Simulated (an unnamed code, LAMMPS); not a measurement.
# A ladder of settings on rapidly quenched Fe77P23 (at. %) (66 atoms)

Aim: see how far forces, energy and pressure of rapidly quenched Fe77P23 (at. %) (66 atoms) move when the settings change, and what each change costs. A setting counts as converged where the r.m.s. difference of forces stays under 1 % of the r.m.s. force.

Calculated with the unnamed code; Kohn-Sham DFT, PBE, PAW (set soft_2), plane waves.

### Step 1. Set-up

The cell holds 66 atoms: 51 Fe and 15 P. Its edges and angles: a = 9.699 Å, b = 9.699 Å, c = 9.699 Å, α = 90.0°, β = 90.0°, γ = 90.0°. 66 atoms (51 Fe, 15 P) placed at random at 5.78 g/cm³, melted at 2200 K for 10 ps at fixed volume with the EAM Fe-P potential (Ackland et al., J. Phys.: Condens. Matter 16, S2629 (2004)). Quenched from 2200 K to 300 K at 300 K/ps and zero pressure, held 5 ps.

Limits known from the start: The quench rate of 300 K/ps far exceeds what a furnace or splat quench reaches, so expect more defects and frozen-in strain than in a real sample. The network of bonds at the start is that of the classical potential that made the cell, and needn't be the one that DFT or experiment would give.

### Step 2. The classical run that made the cell

A classical potential makes the cell.

This step: classical MD, EAM Fe-P potential (Ackland et al., J. Phys.: Condens. Matter 16, S2629 (2004)) (LAMMPS 22 Jul 2025 - Update 4).

Contents of in.lmp:

```
# melt-quench of Fe51P15
units metal
atom_style atomic
boundary p p p
region box block 0 9.8358 0 9.8358 0 9.8358
create_box 2 box
mass 1 55.8450   # Fe
mass 2 30.9738   # P
create_atoms 1 random 51 316546 NULL overlap 1.75 maxtry 2000
create_atoms 2 random 15 316553 NULL overlap 1.75 maxtry 2000
pair_style eam/fs
pair_coeff * * FeP_mm.eam.fs Fe P
neigh_modify delay 0 every 1 check yes
thermo_style custom step time temp pe press density
thermo_modify norm yes
timestep 0.002
thermo 100
min_style cg
minimize 1e-4 1e-4 200 2000
reset_timestep 0
velocity all create 2200 316547 mom yes dist gaussian
fix lim all nve/limit 0.05
fix lan all langevin 2200 2200 0.2 316548 zero yes
thermo 500
run 1000 post no
unfix lim
unfix lan
thermo 833
fix md all nvt temp 2200 2200 0.2
run 5000 post no
unfix md
thermo 316
fix md all npt temp 2200 300 0.2 iso 0 0 2
run 3167 post no
unfix md
thermo 1250
fix md all npt temp 300 300 0.2 iso 0 0 2
run 2500 post no
unfix md
write_dump all custom glass.dump id type xs ys zs modify sort id
```

Command:

```console
$ lmp -in in.lmp -log none -nocite
```

Numbers of over 12 decimals in the logs are rounded to 6 here.

Output:

```text
LAMMPS (22 Jul 2025 - Update 4)
Created orthogonal box = (0 0 0) to (9.8358 9.8358 9.8358)
Created 51 atoms
Created 15 atoms
   Step          Time           Temp          PotEng         Press         Density
         0   0              0             -1.3264533      555104.36      5.7813374
        64   0.128          0             -3.3081633     -55330.045      5.7813374
Minimization stats:
  Stopping criterion = energy tolerance
  Energy initial, next-to-last, final =
     -1.32645329771605  -3.30784029584486  -3.30816334718886
  Force two-norm initial, final = 93.048363 0.67083092
  Iterations, force evaluations = 64 90
   Step          Time           Temp          PotEng         Press         Density
         0   0              2200          -3.3081633     -34581.354      5.7813374
       500   1              1966.1173     -3.0430889      30443.842      5.7813374
      1000   2              2253.1751     -3.0991776      24863.613      5.7813374
   Step          Time           Temp          PotEng         Press         Density
      1000   2              2253.1751     -3.0991776      24863.613      5.7813374
      1666   3.332          2151.2155     -3.0415802      53466.864      5.7813374
      2499   4.998          2547.8859     -3.0209704      15883.243      5.7813374
      3332   6.664          2039.971      -3.066272       14593.765      5.7813374
      4165   8.33           2584.0393     -3.0606409      66179.948      5.7813374
      4998   9.996          2457.6554     -3.0625908      55795.673      5.7813374
      5831   11.662         2289.1026     -3.0226211      27522.046      5.7813374
[... 1 line left out ...]
   Step          Time           Temp          PotEng         Press         Density
[... 13 lines left out ...]
   Step          Time           Temp          PotEng         Press         Density
      9167   18.334         434.63368     -3.4040495      3917.2065      5.9612654
     10000   20             272.72987     -3.4016292      1039.794       5.9538074
     11250   22.5           291.52078     -3.4063447     -7351.2302      5.9811488
     11667   23.334         280.58374     -3.4156967      8700.0792      6.0286342
```

### Step 3. Plane-wave single point

This run is the reference for what follows, at a cutoff of 420 eV.

Contents of input.yaml:

```yaml
crystal:
  lattice:
    - [9.69943, 0.0, 0.0]
    - [0.0, 9.69943, 0.0]
    - [0.0, 0.0, 9.69943]
  atoms:
    - { symbol: Fe, position: [0.22964, 0.04545, 0.17525], spin: 2.2 }
    - { symbol: Fe, position: [0.00676, 0.12874, 0.34939], spin: 2.2 }
    - { symbol: Fe, position: [0.81365, 0.31389, 0.7585], spin: 2.2 }
    - { symbol: Fe, position: [0.56467, 0.66601, 0.06408], spin: 2.2 }
    - { symbol: Fe, position: [0.05933, 0.85803, 0.72945], spin: 2.2 }
    - { symbol: Fe, position: [0.41424, 0.49324, 0.21366], spin: 2.2 }
    - { symbol: Fe, position: [0.98621, 0.08736, 0.80762], spin: 2.2 }
    - { symbol: Fe, position: [0.55559, 0.30064, 0.09407], spin: 2.2 }
    - { symbol: Fe, position: [0.50729, 0.09332, 0.21866], spin: 2.2 }
    - { symbol: Fe, position: [0.98975, 0.51053, 0.85758], spin: 2.2 }
    - { symbol: Fe, position: [0.93431, 0.59001, 0.37192], spin: 2.2 }
    - { symbol: Fe, position: [0.52864, 0.43578, 0.6671], spin: 2.2 }
    - { symbol: Fe, position: [0.79424, 0.68872, 0.94727], spin: 2.2 }
    - { symbol: Fe, position: [0.25327, 0.23331, 0.36931], spin: 2.2 }
    - { symbol: Fe, position: [0.90164, 0.23085, 0.56535], spin: 2.2 }
    - { symbol: Fe, position: [0.16014, 0.18572, 0.97118], spin: 2.2 }
    - { symbol: Fe, position: [0.74795, 0.04906, 0.76821], spin: 2.2 }
    - { symbol: Fe, position: [0.57596, 0.24582, 0.82728], spin: 2.2 }
    - { symbol: Fe, position: [0.32498, 0.46323, 0.47372], spin: 2.2 }
    - { symbol: Fe, position: [0.14961, 0.9259, 0.9724], spin: 2.2 }
    - { symbol: Fe, position: [0.8994, 0.35141, 0.342], spin: 2.2 }
    - { symbol: Fe, position: [0.33096, 0.28507, 0.14975], spin: 2.2 }
    - { symbol: Fe, position: [0.9545, 0.50161, 0.1277], spin: 2.2 }
    - { symbol: Fe, position: [0.72665, 0.17375, 0.38468], spin: 2.2 }
    - { symbol: Fe, position: [0.19841, 0.43553, 0.97453], spin: 2.2 }
    - { symbol: Fe, position: [0.48064, 0.05177, 0.72588], spin: 2.2 }
    - { symbol: Fe, position: [0.85399, 0.98187, 0.5459], spin: 2.2 }
    - { symbol: Fe, position: [0.23575, 0.0641, 0.78186], spin: 2.2 }
    - { symbol: Fe, position: [0.51103, 0.30902, 0.3763], spin: 2.2 }
    - { symbol: Fe, position: [0.40406, 0.0836, 0.96468], spin: 2.2 }
    - { symbol: Fe, position: [0.68263, 0.44466, 0.25496], spin: 2.2 }
    - { symbol: Fe, position: [0.11051, 0.0999, 0.5881], spin: 2.2 }
    - { symbol: Fe, position: [0.40968, 0.87594, 0.09103], spin: 2.2 }
    - { symbol: Fe, position: [0.26825, 0.50042, 0.71305], spin: 2.2 }
    - { symbol: Fe, position: [0.57391, 0.86795, 0.89408], spin: 2.2 }
    - { symbol: Fe, position: [0.34466, 0.24081, 0.62154], spin: 2.2 }
    - { symbol: Fe, position: [0.97712, 0.06088, 0.08805], spin: 2.2 }
    - { symbol: Fe, position: [0.79287, 0.21414, 0.15893], spin: 2.2 }
    - { symbol: Fe, position: [0.34384, 0.29588, 0.85664], spin: 2.2 }
    - { symbol: Fe, position: [0.7393, 0.44252, 0.98633], spin: 2.2 }
    - { symbol: Fe, position: [0.06513, 0.28576, 0.18224], spin: 2.2 }
    - { symbol: Fe, position: [0.95088, 0.29901, 0.9679], spin: 2.2 }
    - { symbol: Fe, position: [0.10112, 0.38173, 0.50751], spin: 2.2 }
    - { symbol: Fe, position: [0.1659, 0.47778, 0.26077], spin: 2.2 }
    - { symbol: Fe, position: [0.27252, 0.66775, 0.08165], spin: 2.2 }
    - { symbol: Fe, position: [0.10105, 0.30685, 0.74779], spin: 2.2 }
    - { symbol: Fe, position: [0.64981, 0.19524, 0.59539], spin: 2.2 }
    - { symbol: Fe, position: [0.32815, 0.8455, 0.83735], spin: 2.2 }
    - { symbol: Fe, position: [0.30537, 0.93351, 0.594], spin: 2.2 }
    - { symbol: Fe, position: [0.45536, 0.47058, 0.95687], spin: 2.2 }
    - { symbol: Fe, position: [0.74219, 0.41941, 0.5155], spin: 2.2 }
    - { symbol: P, position: [0.94811, 0.74923, 0.5476] }
    - { symbol: P, position: [0.08716, 0.6893, 0.23232] }
    - { symbol: P, position: [0.15636, 0.68182, 0.86856] }
    - { symbol: P, position: [0.47305, 0.64227, 0.79334] }
    - { symbol: P, position: [0.2988, 0.70882, 0.52484] }
    - { symbol: P, position: [0.4808, 0.09992, 0.46643] }
    - { symbol: P, position: [0.66916, 0.87882, 0.64641] }
    - { symbol: P, position: [0.64046, 0.06405, 0.00549] }
    - { symbol: P, position: [0.18966, 0.97236, 0.39044] }
    - { symbol: P, position: [0.78707, 0.63888, 0.16969] }
    - { symbol: P, position: [0.55657, 0.53851, 0.42615] }
    - { symbol: P, position: [0.54, 0.8509, 0.27141] }
    - { symbol: P, position: [0.90309, 0.89288, 0.93165] }
    - { symbol: P, position: [0.8576, 0.97171, 0.27279] }
    - { symbol: P, position: [0.77449, 0.55401, 0.74561] }
magnetization:
  spin_polarized: true
kpoints:
  mp_grid: { grid: [2, 2, 2] }
hamiltonian:
  xc: pbe
scf:
  occupations: { method: fermi_dirac, width: 0.1 }
  lower_state_search: "off"
output:
  forces: true
  stress: true
  populations: true
  dos:
    method: { smearing: { sigma: 0.1 } }
    de: 0.1
    projected: { site_lists: { Fe: [Fe], P: [P] } }
  eigenvalues: true
  write_density: true
  write_potential: true
  volumetric_format: npy
  elf: true
```

Command:

```console
$ dft run input.yaml --threads 8 --pin off --max-ram 15872MiB --backend cpu --events-out ev --progress --plain --runs-dir out
```

Output:

```text
Engine: dft, aarch64-unknown-linux-gnu
Pseudopotentials: kind: paw
Pseudopotential: Fe, paw, valence charge 16, recommended cutoff 420 eV (normal), Fe.paw
Pseudopotential: P, paw, valence charge 5, recommended cutoff 420 eV (normal), P.paw
[... 5 lines on functional and potentials left out ...]
Crystal: 66 atoms, lattice volume = 912.512 Å³
Basis set: ecut = 420 eV, 17845 PW (Γ), exchange–correlation on 144×144×144 points (8 copies of the dense FFT grid, shifted against one another)
Bands: 602, of which v1, the nominal top of the filled ones, is band 446 counted from 1 (445 counted from 0)
Symmetry: 1 space group operations
Space group: P1 (ITA 1), of the structure as read, at distance tolerance 9.7e-5 Å
Magnetic group: BNS 1.1 (UNI 1), of the structure as read, at distance tolerance 9.7e-5 Å
k-points: 8
[... 5 lines on functional and potentials left out ...]
Initial density: superposition of atomic densities (chi_scale 0.1, normalization cell)
Starting moments: Σ|m| = 112.2 μB on 51 of 66 sites
Initial wavefunctions: pseudopotential atomic-orbital guess
Functional: x = pbe(κ = 0.804, μ = 0.219515), c = pbe(β = 0.066725)
SCF iter   1: F=—  HF=-239855.997452 eV  |F-HF|=—  |Δ(HF+E_count)|=         —  Δρ=7.64e-2 (↑3.93e-2 ↓7.64e-2)  dr2=5.95e2  dr2_m=7.41e0  M=100.108 μB ∫|m|=104.753 μB  β_m=0.30  ethr=3.10e-3  ⟨swp⟩=5.5  Hψ=34616  notcnv=0  defer=399
preconditioner: auto → Kerker (q_TF=auto, 2.717 Å⁻¹)  [metal: Δε(μ)=0.001 eV  Ē_g=6.580 eV  σ=0.100 eV  W_gap=0.00  n_scr=304 (ndim 8)  ℏωp=27.0 eV  f_vac=0.012  D(μ)=69.55/eV (n_scr^D=750)]
spin=Collinear: Kerker preconditioning applied to the charge; magnetization (m = ρ↑ − ρ↓) channel mixes plain (no charge-response kernel on spin).
SCF iter   2: F=—  HF=-239855.511322 eV  |F-HF|=—  |Δ(HF+E_count)|=   4.86e-1  Δρ=1.19e-1 (↑1.00e-1 ↓1.19e-1)  dr2=4.33e2  dr2_m=1.48e1  M=85.040 μB ∫|m|=90.214 μB  β_m=0.30  ethr=3.10e-3  ⟨swp⟩=3.0  Hψ=17467  notcnv=0  defer=1069
SCF iter   3: F=—  HF=-239847.720752 eV  |F-HF|=—  |Δ(HF+E_count)|=    7.79e0  Δρ=8.79e-2 (↑5.15e-2 ↓8.79e-2)  dr2=5.11e2  dr2_m=4.79e0  M=97.568 μB ∫|m|=103.848 μB  β_m=0.30  ethr=3.10e-3  ⟨swp⟩=3.3  Hψ=18992  notcnv=0  defer=1035
SCF iter   4: F=—  HF=-239832.799358 eV  |F-HF|=—  |Δ(HF+E_count)|=    1.49e1  Δρ=4.20e-2 (↑2.51e-2 ↓4.20e-2)  dr2=6.99e1  dr2_m=2.39e0  M=98.529 μB ∫|m|=105.281 μB  β_m=0.30  ethr=3.10e-3  ⟨swp⟩=3.1  Hψ=18006  notcnv=0  defer=1015
SCF iter   5: F=—  HF=-239833.302075 eV  |F-HF|=—  |Δ(HF+E_count)|=   5.03e-1  Δρ=5.71e-2 (↑3.99e-2 ↓5.71e-2)  dr2=1.03e2  dr2_m=2.00e0  M=96.790 μB ∫|m|=103.881 μB  β_m=0.30  ethr=3.10e-3  ⟨swp⟩=3.2  Hψ=13480  notcnv=0  defer=1007
SCF iter   6: F=—  HF=-239829.874771 eV  |F-HF|=—  |Δ(HF+E_count)|=    3.43e0  Δρ=1.63e-2 (↑1.63e-2 ↓1.56e-2)  dr2=5.17e0  dr2_m=1.38e0  M=99.876 μB ∫|m|=107.272 μB  β_m=0.30  ethr=3.10e-3  ⟨swp⟩=2.6  Hψ=11497  notcnv=0  defer=974
SCF iter   7: F=—  HF=-239830.119478 eV  |F-HF|=—  |Δ(HF+E_count)|=   2.45e-1  Δρ=2.05e-2 (↑1.61e-2 ↓2.05e-2)  dr2=1.06e1  dr2_m=1.18e0  M=100.611 μB ∫|m|=108.387 μB  β_m=0.30  ethr=5.80e-4  ⟨swp⟩=2.1  Hψ=9814  notcnv=0  defer=974
SCF iter   8: F=—  HF=-239829.832970 eV  |F-HF|=—  |Δ(HF+E_count)|=   2.87e-1  Δρ=1.47e-2 (↑1.28e-2 ↓1.47e-2)  dr2=5.08e0  dr2_m=8.86e-1  M=101.121 μB ∫|m|=109.288 μB  β_m=0.30  ethr=5.80e-4  ⟨swp⟩=2.1  Hψ=14403  notcnv=0  defer=972
SCF iter   9: F=—  HF=-239829.837082 eV  |F-HF|=—  |Δ(HF+E_count)|=   4.11e-3  Δρ=1.00e-2 (↑1.00e-2 ↓9.52e-3)  dr2=1.05e0  dr2_m=6.54e-1  M=101.845 μB ∫|m|=110.252 μB  β_m=0.30  ethr=5.70e-4  ⟨swp⟩=2.0  Hψ=9621  notcnv=0  defer=972
SCF iter  10: F=—  HF=-239829.880161 eV  |F-HF|=—  |Δ(HF+E_count)|=   4.31e-2  Δρ=8.28e-3 (↑8.28e-3 ↓8.14e-3)  dr2=4.35e-1  dr2_m=4.92e-1  M=102.362 μB ∫|m|=110.938 μB  β_m=0.30  ethr=1.18e-4  ⟨swp⟩=1.5  Hψ=9148  notcnv=0  defer=972
[...]
spin-set hold released at iteration 15 (site moments contracting): the magnetisation degrees of freedom join the quasi-Newton model from the next iteration; the mixer history was flushed
[...]
SCF iter  36: F=—  HF=-239830.114691 eV  |F-HF|=—  |Δ(HF+E_count)|=   1.83e-8  Δρ=9.06e-6 (↑8.15e-6 ↓9.06e-6)  dr2=1.86e-6  dr2_m=3.02e-7  M=106.914 μB ∫|m|=116.593 μB  β_m=0.30  ethr=3.12e-10  ⟨swp⟩=1.0  Hψ=8654  notcnv=0  defer=971
SCF iter  37: F=—  HF=-239830.114691 eV  |F-HF|=—  |Δ(HF+E_count)|=   1.65e-7  Δρ=1.35e-5 (↑8.12e-6 ↓1.35e-5)  dr2=4.09e-6  dr2_m=2.55e-7  M=106.914 μB ∫|m|=116.593 μB  β_m=0.25  ethr=2.09e-10  ⟨swp⟩=1.0  Hψ=8654  notcnv=0  defer=971
SCF iter  38: F=—  HF=-239830.114691 eV  |F-HF|=—  |Δ(HF+E_count)|=   2.15e-9  Δρ=1.39e-5 (↑5.62e-6 ↓1.39e-5)  dr2=4.20e-6  dr2_m=2.57e-7  M=106.914 μB ∫|m|=116.594 μB  β_m=0.20  ethr=2.09e-10  ⟨swp⟩=2.0  Hψ=15453  notcnv=0  defer=971
SCF iter  39: F=—  HF=-239830.114691 eV  |F-HF|=—  |Δ(HF+E_count)|=   3.89e-8  Δρ=6.79e-6 (↑6.06e-6 ↓6.79e-6)  dr2=1.36e-6  dr2_m=1.11e-7  M=106.914 μB ∫|m|=116.594 μB  β_m=0.17  ethr=2.09e-10  ⟨swp⟩=1.9  Hψ=8937  notcnv=0  defer=971
SCF iter  40: F=—  HF=-239830.114691 eV  |F-HF|=—  |Δ(HF+E_count)|=   7.92e-9  Δρ=3.84e-6 (↑2.84e-6 ↓3.84e-6)  dr2=2.05e-7  dr2_m=5.75e-8  M=106.915 μB ∫|m|=116.594 μB  β_m=0.20  ethr=1.53e-10  ⟨swp⟩=1.0  Hψ=8654  notcnv=0  defer=971
SCF iter  41: F=—  HF=-239830.114691 eV  |F-HF|=—  |Δ(HF+E_count)|=   6.23e-9  Δρ=3.76e-6 (↑2.28e-6 ↓3.76e-6)  dr2=1.99e-7  dr2_m=4.96e-8  M=106.915 μB ∫|m|=116.594 μB  β_m=0.25  ethr=2.30e-11  ⟨swp⟩=1.0  Hψ=8654  notcnv=0  defer=971
SCF iter  42: F=—  HF=-239830.114691 eV  |F-HF|=—  |Δ(HF+E_count)|=   8.67e-9  Δρ=3.38e-6 (↑2.34e-6 ↓3.38e-6)  dr2=2.35e-7  dr2_m=3.18e-8  M=106.915 μB ∫|m|=116.595 μB  β_m=0.26  ethr=2.24e-11  ⟨swp⟩=1.0  Hψ=8654  notcnv=0  defer=971
SCF iter  43: F=—  HF=-239830.114691 eV  |F-HF|=—  |Δ(HF+E_count)|=  6.40e-10  Δρ=2.25e-6 (↑2.25e-6 ↓1.97e-6)  dr2=1.16e-7  dr2_m=1.60e-8  M=106.915 μB ∫|m|=116.595 μB  β_m=0.28  ethr=2.24e-11  ⟨swp⟩=1.2  Hψ=8667  notcnv=0  defer=971
SCF iter  44: F=—  HF=-239830.114691 eV  |F-HF|=—  |Δ(HF+E_count)|=   4.80e-9  Δρ=2.66e-6 (↑1.83e-6 ↓2.66e-6)  dr2=1.83e-7  dr2_m=1.09e-8  M=106.915 μB ∫|m|=116.595 μB  β_m=0.25  ethr=1.12e-11  ⟨swp⟩=15.0  Hψ=64446  notcnv=0
SCF iter  45: F=-239830.114691 eV  HF=-239830.114691 eV  |F-HF|=1.55e-8  |Δ(HF+E_count)|=   3.49e-9  Δρ=1.25e-6 (↑1.25e-6 ↓1.06e-6)  dr2=2.43e-8  dr2_m=6.11e-9  M=106.915 μB ∫|m|=116.595 μB  ethr=1.12e-11  ⟨swp⟩=5.5  Hψ=45783  notcnv=0
SCF 1 converged in 45 iterations: F = -239830.114691 eV  dr2 = 2.43e-8
  greatest PAW one-centre occupation: 1.002 electrons in one spin orbital (limit 2), on the Fe atom at site 42 (counted from 0), in its partial waves of l = 1
SCF converged after 45 iterations
Magnetization: 106.9154 μB (498.9577 up, 392.0423 down)
Absolute magnetization: 116.6082 μB (∫|ρ↑−ρ↓|, with the PAW one-centre terms)
Spin contamination: 3.0167 ħ² per cell (⟨S²⟩ above its minimum at these occupations)
Per-site moments (μB) at R_I (Å): [(2.264023, 0.923249), (1.591883, 0.919143), (2.022696, 0.911887), (2.518324, 0.991019), (2.289233, 0.957545), [...]
Free energy (F): -239830.114691 eV
Harris-Foulkes:  -239830.114691 eV  (|F-HF|=1.55e-8)
Internal energy: -239827.775399 eV  (E = F + TS)
E sigma→0 (E₀):  -239828.945045 eV
Entropy (-TS):   -2.339292 eV (-35.444 meV/atom)
Fermi energy:    13.889681 eV
--- Per-component energies (eV) ---
  E_band       = -14114.292814
  E_kinetic    = 18902.167559
  E_local      = -190141.829353  (includes V_loc(G=0)·N_el)
  E_nonlocal   = 11684.240595
  E_hartree    = 84726.982662
  E_xc         = -6904.943652
  E_vxc        = -8614.337771  (∫ρ·V_xc dr)
  E_paw        = -78245.793584  (= ΣΔE_a)
  E_vpaw       = -15398.499927  (= ΣTr[D̂ρ^β])
  E_aug_tail   = 0.042734  (compensation charges beyond the density's cutoff)
  E_ewald      = -79848.642359
  E_smearing   = -2.339292  (= −TS)
  E_closure    = -0.000000  (closes the sum)
  Σ components = -239830.114691   (vs F -239830.114691, Δ=0.00e0)
--- Forces (eV/Å), atoms counted from 1 ---
  atom   1  Fe     0.13056504     0.22765949     0.45878717
  atom   2  Fe     0.21563544    -1.13376017     0.43736958
  atom   3  Fe    -0.09358592     1.21476424     0.76855048
  atom   4  Fe     0.07957660     0.24851876     0.38893442
  atom   5  Fe    -0.10162430    -0.52598037    -0.23129426
  atom   6  Fe     0.31040784     0.91817898     0.43013106
  atom   7  Fe    -0.67060943    -0.21213286     0.20944339
  atom   8  Fe     0.83590244    -0.85835634    -0.65813988
  atom   9  Fe    -0.04747163    -0.91193043     0.87766975
  atom  10  Fe    -0.37406837     0.73998006    -0.62580692
  atom  11  Fe    -0.38137293     0.76113111     0.14125461
  atom  12  Fe     0.22015733     0.49518979     0.06848954
  atom  13  Fe     0.25039510    -0.16277496    -0.89201476
  atom  14  Fe     0.29384503    -1.10459832     0.49905640
[...]
atom  65  P     -0.51569790     0.99797659     0.56963005
  atom  66  P      0.02427834    -0.84294894     0.26119645
  max |Σ_I F_I| component: 1.55e-5 eV/Å
--- Stress (GPa, compression-positive) ---
       -3.451914      -0.214801      -1.478470
       -0.214801      -5.655212      -0.165158
       -1.478470      -0.165158      -5.323364
  P = ⅓ Tr σ = -4.8102 GPa (-48.102 kbar)
--- Band table (eV; the first three rows and the last of 16) ---
  k-point 0 ↑: bands = ["-74.5264", "-74.5253", "-74.5221", "-74.4999", [... 586 levels ...], "21.9252", "21.9645", "22.0681", "22.1214", "22.1833", "22.2044", "22.2735", "22.3214", "22.3924", "22.4656", "22.4922", "22.6081"]
[...]
--- Löwdin populations: 66 sites ---
  site symbol       q [e]    m [muB]
     0     Fe     15.6804     2.3591
     1     Fe     15.7500     1.6343
     2     Fe     15.7553     2.1040
[...]
65      P      5.3659    -0.1243
  spilling = 0.012085 (of n_electrons = 891.000000)
```

It took 9.1 min on 8 threads of Arm Neoverse V2, shared host; peak memory 10 GiB; 69 min of CPU time.

The column dr2 measures how far the density is from self-consistency, as an energy; F and HF (Harris–Foulkes) agree once it is small.

The program notes that it cut back its work space to fit the memory limit.

Read from the output:

```
free energy                             : -239830.1147 eV
free energy per atom                    : -3633.7896 eV/atom
SCF cycles                              : 45
pressure                                : -4.81 GPa
r.m.s. force component                  : 0.6212 eV/Å
longest force                           : 1.983 eV/Å
Fermi energy                            : 13.89 eV
levels partly filled by over 2 per cent : 442
total moment                            : 106.9 μB
absolute moment                         : 116.6 μB
spilling of the projection              : 0.01209
```

The r.m.s. force component of 0.62 eV/Å and the pressure of -4.8 GPa set the scale for the differences below.

[end of part 1 of 3]

[Logs are printed without paths, hosts, clocks, repeated set-up lines and the standing remarks that a program may print on its own settings, such as how far it seeks lower states.]

[Hosts, paths, dates, database ids (printed as entryN), source tags and the programs' standing remarks are cut or masked in the printed files.]
